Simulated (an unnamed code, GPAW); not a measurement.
# Na/Pt(110): simulated STM images, part 2 of 3

What would a tunnelling microscope show on Na/Pt(110)?

GPAW 26.7.0 and the unnamed code; unnamed-code plane waves; slab in vacuum with a dipole correction, relaxation (the session's first sound run).

So far, lower work function (eV): step 2 (relaxation) 5.28.

**3. The slab's potential**

The work function is the vacuum plateau of the electrostatic potential less the Fermi level; a dipole layer lets the two faces have plateaus of their own.

This step: GPAW, PAW setups; slab in vacuum (GPAW 26.7.0).

Input file run.py:

```python
import json
import numpy as np
from ase import Atoms
from ase.dft.stm import STM
from gpaw import GPAW, PW

slab = Atoms(
    ['Pt', 'Pt', 'Pt', 'Pt', 'Pt', 'Na'],
    positions=[
        [0.00000, 0.00000, 7.00000],
        [1.96000, 1.38593, 8.38593],
        [0.00000, 0.00000, 9.77186],
        [1.96000, 1.38593, 11.31578],
        [0.00000, 0.00000, 12.56951],
        [1.96000, 0.00000, 14.53859]],
    cell=[[3.92, 0.0, 0.0], [0.0, 2.77186, 0.0], [0.0, 0.0, 22.03643]],
    pbc=[True, True, False])

slab.calc = GPAW(mode=PW(400), xc='PBE', kpts={'size': (8, 11, 1), 'gamma': True},
                 occupations={'name': 'fermi-dirac', 'width': 0.1}, nbands='140%',
                 convergence={'density': 1e-05}, maxiter=200,
                 poissonsolver={'dipolelayer': 'xy'},
                 symmetry={'tolerance': 1e-3}, txt='slab.txt')
result = {}
energy = slab.get_potential_energy()
fermi = slab.calc.get_fermi_level()
v = slab.calc.get_electrostatic_potential().mean((0, 1)) - fermi
n = slab.calc.get_pseudo_density().mean((0, 1))
L = slab.cell[2, 2]
z = np.arange(len(v)) * L / len(v)
low, high = slab.positions[:, 2].min(), slab.positions[:, 2].max()
below, above = np.interp([low - 4.8, high + 4.8], z, v)
slopes = [np.interp(x, z, np.gradient(v, z)) for x in (low - 4.8, high + 4.8)]
eps = np.array([[slab.calc.get_eigenvalues(k, s) for k in range(len(slab.calc.get_ibz_k_points()))]
                for s in range(slab.calc.get_number_of_spins())]) - fermi
top, bottom = eps[eps < 0].max(), eps[eps > 0].min()
dipole = slab.get_dipole_moment()[2]
print(f'energy {energy:.4f} eV, Fermi level {fermi:.4f} eV, dipole {dipole:.5f} e A')
print(f'potential 4.8 A off the faces, from the Fermi level: lower {below:.4f} eV, upper {above:.4f} eV')
print(f'slope of the potential there: lower {slopes[0]:.5f}, upper {slopes[1]:.5f} eV/A')
print(f'nearest levels on the mesh: {top:.4f} and {bottom:.4f} eV')
print('magnetic moment', round(slab.get_magnetic_moment(), 3))
result.update(energy=energy, fermi=fermi, dipole=dipole, below=below, above=above, slopes=slopes, edges=[top, bottom],
              z=z.tolist(), v=v.tolist(), n=n.tolist(), positions=slab.positions.tolist(),
              forces=slab.get_forces(apply_constraint=False).tolist(), moments=slab.get_magnetic_moments().tolist())

# Images need the states of the whole zone, up to time reversal
slab.calc = slab.calc.fixed_density(symmetry={'point_group': False}, txt='states.txt',
                                    convergence={'bands': 'CBM+1.3'})
stm = STM(slab)
result['stm'] = []
for bias in [-1.0, 1.0]:
    height = high + 3.5
    current = stm.get_averaged_current(bias, height)
    x, y, h = stm.scan(bias, current)
    i, f = divmod(height / L * stm.ldos.shape[2], 1)
    I = abs((1 - f) * stm.ldos[:, :, int(i)] + f * stm.ldos[:, :, int(i) + 1])
    print(f'bias {bias} V: mean current at 3.5 A {current:.4e}, corrugation {np.ptp(h):.4f} A')
    result['stm'].append(dict(bias=bias, current=current, h=(h - high).tolist(), I=I.tolist()))
json.dump(result, open('result.json', 'w'))
```

The run is started by

```console
$ OMP_NUM_THREADS=1 OPENBLAS_NUM_THREADS=1 python run.py
```

The log of the run:

```text
energy -31.6365 eV, Fermi level 1.6399 eV, dipole 0.16873 e A
potential 4.8 A off the faces, from the Fermi level: lower 5.2591 eV, upper 2.4428 eV
slope of the potential there: lower -0.00034, upper 0.00687 eV/A
nearest levels on the mesh: -0.0068 and 0.0163 eV
magnetic moment 0.0
bias -1.0 V: mean current at 3.5 A 1.9998e-04, corrugation 0.0589 A
bias 1.0 V: mean current at 3.5 A 1.2452e-03, corrugation 0.0913 A
```

Numbers from this step:

* dipole along the normal: 0.1687 e·Å
* levels nearest the Fermi level on the mesh: -0.006781, 0.01627 eV from the Fermi level
* upper work function: 2.443 eV
* lower work function: 5.259 eV
* corrugation -1: 0.05889 Å
* corrugation 1: 0.09131 Å

The electrostatic potential energy of an electron (without an applied field's), less the Fermi level, planar mean oscillates, so the rows of the table below give means over windows of 0.5 Å about each position, cut where the curve ends. Its maxima inside the range that stand out by 2 % of the span (Å: eV): 1.57: 5.26, 7.66: -7.74, 9.13: -8.33, 10.49: -5.71, 11.96: -10.5, 13.64: 0.585. Its minima: 7.03: -14.9, 8.39: -15.9, 9.76: -15.7, 11.33: -16.1, 12.49: -15.5, 14.59: -3.78.

The electrostatic potential energy of an electron (without an applied field's), less the Fermi level, planar mean by z; means over each step:

```
z (Å)  electrostatic potential energy of an electron (without an applied field's), less the Fermi level, planar mean (eV)
  0.0                                                                                                                4.37
  0.5                                                                                                                5.18
  1.0                                                                                                                5.26
  1.5                                                                                                                5.26
  2.0                                                                                                                5.26
  2.5                                                                                                                5.26
  3.0                                                                                                                5.26
  3.5                                                                                                                5.26
  4.0                                                                                                                5.25
  4.5                                                                                                                5.21
  5.0                                                                                                                5.07
  5.5                                                                                                                4.51
  6.0                                                                                                                2.15
  6.5                                                                                                               -5.75
  7.0                                                                                                               -13.8
  7.5                                                                                                               -9.49
  8.0                                                                                                               -11.2
  8.5                                                                                                               -14.6
  9.0                                                                                                               -9.29
  9.5                                                                                                               -12.9
 10.0                                                                                                               -12.9
 10.5                                                                                                               -6.57
 11.0                                                                                                               -11.7
 11.5                                                                                                               -14.6
 12.0                                                                                                               -11.3
 12.5                                                                                                               -14.6
 13.0                                                                                                               -8.04
 13.5                                                                                                              -0.370
 14.0                                                                                                              -0.614
 14.5                                                                                                               -3.34
 15.0                                                                                                               -1.98
 15.5                                                                                                               0.257
 16.0                                                                                                                1.39
 16.5                                                                                                                1.95
 17.0                                                                                                                2.22
 17.5                                                                                                                2.35
 18.0                                                                                                                2.40
 18.5                                                                                                                2.43
 19.0                                                                                                                2.44
 19.5                                                                                                                2.44
 20.0                                                                                                                2.45
 20.5                                                                                                                2.45
 21.0                                                                                                                2.45
 21.5                                                                                                                2.50
```

The pseudo valence density, planar mean oscillates, so the rows of the table below give means over windows of 1 Å about each position, cut where the curve ends. Its maxima inside the range that stand out by 2 % of the span (Å: e/Å³): 6.9: 1.47, 8.4: 1.56, 9.9: 1.49, 11.3: 1.57, 12.6: 1.54, 14.5: 0.790. Its minima: 7.8: 0.662, 9.0: 0.648, 10.5: 0.526, 12.0: 0.776, 13.9: 0.147.

Table of pseudo valence density, planar mean by z; means over each step:

```
z (Å)  pseudo valence density, planar mean (e/Å³)
    3                                      4.3e-5
    4                                      6.5e-4
    5                                      0.0105
    6                                       0.191
    7                                        1.13
    8                                        1.04
    9                                       0.932
   10                                        1.09
   11                                        1.04
   12                                        1.08
   13                                       0.818
   14                                       0.337
   15                                       0.328
   16                                      0.0132
   17                                     0.00337
   18                                      7.3e-4
   19                                      1.4e-4
```

Tip height over the top atom over a1 and a2. Sample bias -1 V, constant current at the mean current 3.5 Å over the top atom.

Ten even steps from '0' (3.472 Å) to '9' (3.531 Å):
```
01123457888887543211
00123456888886543210
00123456899986543210
00123457899987543210
00123457899987543210
00113467999997643110
00113467999997643110
00113467999997643110
00123457899987543210
00123457899987543210
00123456899986543210
00123456888886543210
01123457888887543211
01123457889887543211
```
Columns: a1 from 0 to 0.95; rows upwards: a2 from 0 to 0.929.

Local density of states summed over the bias window over a1 and a2. Sample bias -1 V, constant height 3.5 Å over the top atom.

Ten even steps from '0' (1.90 × 1e-4 arbitrary) to '9' (2.10 × 1e-4 arbitrary):
```
00123567899987653210
00123467899987643210
00123457899987543210
00123467899987643210
00123467999997643210
00013467999997643100
00013467999997643100
00013467999997643100
00123467999997643210
00123467899987643210
00123457899987543210
00123467899987643210
00123567899987653210
01123567899987653211
```
Columns: a1 from 0 to 0.95; rows upwards: a2 from 0 to 0.929.

Tip height over the top atom over a1 and a2. Sample bias 1 V, constant current at the mean current 3.5 Å over the top atom.

Values in Å, 14 rows by 16 columns, each cell a mean:
```
3.456 3.461 3.471 3.485 3.503 3.518 3.531 3.540 3.543 3.539 3.530 3.516 3.498 3.483 3.469 3.459
3.456 3.461 3.471 3.485 3.502 3.517 3.532 3.541 3.544 3.540 3.529 3.515 3.497 3.482 3.469 3.459
3.456 3.460 3.471 3.485 3.502 3.518 3.532 3.541 3.544 3.540 3.530 3.515 3.497 3.482 3.468 3.459
3.456 3.460 3.470 3.484 3.502 3.518 3.532 3.542 3.545 3.540 3.530 3.515 3.497 3.482 3.468 3.459
3.456 3.460 3.470 3.484 3.502 3.518 3.533 3.543 3.546 3.541 3.530 3.515 3.496 3.481 3.468 3.459
3.456 3.461 3.470 3.484 3.502 3.518 3.533 3.543 3.546 3.541 3.530 3.515 3.496 3.481 3.469 3.459
3.456 3.461 3.471 3.484 3.502 3.518 3.533 3.543 3.546 3.541 3.530 3.515 3.496 3.482 3.469 3.459
3.456 3.461 3.470 3.484 3.502 3.518 3.533 3.543 3.546 3.541 3.530 3.515 3.496 3.481 3.469 3.459
3.456 3.460 3.470 3.484 3.502 3.518 3.533 3.543 3.546 3.541 3.530 3.515 3.496 3.481 3.468 3.459
3.456 3.460 3.470 3.484 3.502 3.518 3.532 3.542 3.545 3.540 3.530 3.515 3.497 3.482 3.468 3.459
3.456 3.460 3.471 3.485 3.502 3.518 3.532 3.541 3.544 3.540 3.530 3.515 3.497 3.482 3.468 3.459
3.456 3.461 3.471 3.485 3.502 3.517 3.532 3.541 3.544 3.540 3.529 3.515 3.497 3.482 3.469 3.459
3.456 3.461 3.471 3.485 3.503 3.518 3.531 3.540 3.543 3.539 3.530 3.516 3.498 3.483 3.469 3.459
3.456 3.461 3.472 3.486 3.503 3.518 3.531 3.540 3.543 3.539 3.530 3.516 3.498 3.483 3.469 3.459
```
Columns: a1 from 0 to 0.95; rows upwards: a2 from 0 to 0.929.

Local density of states summed over the bias window over a1 and a2. Sample bias 1 V, constant height 3.5 Å over the top atom.

Values in units of 1e-3 arbitrary, 14 rows by 16 columns, each cell a mean:
```
1.2 1.2 1.2 1.2 1.3 1.3 1.3 1.3 1.3 1.3 1.3 1.3 1.2 1.2 1.2 1.2
1.2 1.2 1.2 1.2 1.2 1.3 1.3 1.3 1.3 1.3 1.3 1.3 1.2 1.2 1.2 1.2
1.2 1.2 1.2 1.2 1.2 1.3 1.3 1.3 1.3 1.3 1.3 1.3 1.2 1.2 1.2 1.2
1.2 1.2 1.2 1.2 1.2 1.3 1.3 1.3 1.3 1.3 1.3 1.3 1.2 1.2 1.2 1.2
1.2 1.2 1.2 1.2 1.2 1.3 1.3 1.3 1.3 1.3 1.3 1.3 1.2 1.2 1.2 1.2
1.2 1.2 1.2 1.2 1.2 1.3 1.3 1.3 1.3 1.3 1.3 1.3 1.2 1.2 1.2 1.2
1.2 1.2 1.2 1.2 1.2 1.3 1.3 1.3 1.3 1.3 1.3 1.3 1.2 1.2 1.2 1.2
1.2 1.2 1.2 1.2 1.2 1.3 1.3 1.3 1.3 1.3 1.3 1.3 1.2 1.2 1.2 1.2
1.2 1.2 1.2 1.2 1.2 1.3 1.3 1.3 1.3 1.3 1.3 1.3 1.2 1.2 1.2 1.2
1.2 1.2 1.2 1.2 1.2 1.3 1.3 1.3 1.3 1.3 1.3 1.3 1.2 1.2 1.2 1.2
1.2 1.2 1.2 1.2 1.2 1.3 1.3 1.3 1.3 1.3 1.3 1.3 1.2 1.2 1.2 1.2
1.2 1.2 1.2 1.2 1.2 1.3 1.3 1.3 1.3 1.3 1.3 1.3 1.2 1.2 1.2 1.2
1.2 1.2 1.2 1.2 1.3 1.3 1.3 1.3 1.3 1.3 1.3 1.3 1.2 1.2 1.2 1.2
1.2 1.2 1.2 1.2 1.3 1.3 1.3 1.3 1.3 1.3 1.3 1.3 1.2 1.2 1.2 1.2
```
Columns: a1 from 0 to 0.95; rows upwards: a2 from 0 to 0.929.

Force by atom:

```
atom  x (eV/Å)  y (eV/Å)  z (eV/Å)   size
 Pt1     0.000     0.000     0.351  0.351
 Pt2     0.000     0.000    -0.696  0.696
 Pt3     0.000     0.000     0.363  0.363
 Pt4     0.000     0.000    -0.012  0.012
 Pt5     0.000     0.000     0.003  0.003
 Na6     0.000     0.000    -0.008  0.008
```

The potential is flat to 0.007 eV/Å where it is read, so the vacuum is wide enough. The geometry is the other program's minimum; here the largest force on a free atom is 0.012 eV/Å.

[end of part 2 of 3]

[Logs are printed without paths, hosts, clocks, repeated set-up lines and the standing remarks that a program may print on its own settings, such as how far it seeks lower states.]

[Hosts, paths, dates, database ids (printed as entryN), source tags and the programs' standing remarks are cut or masked in the printed files.]
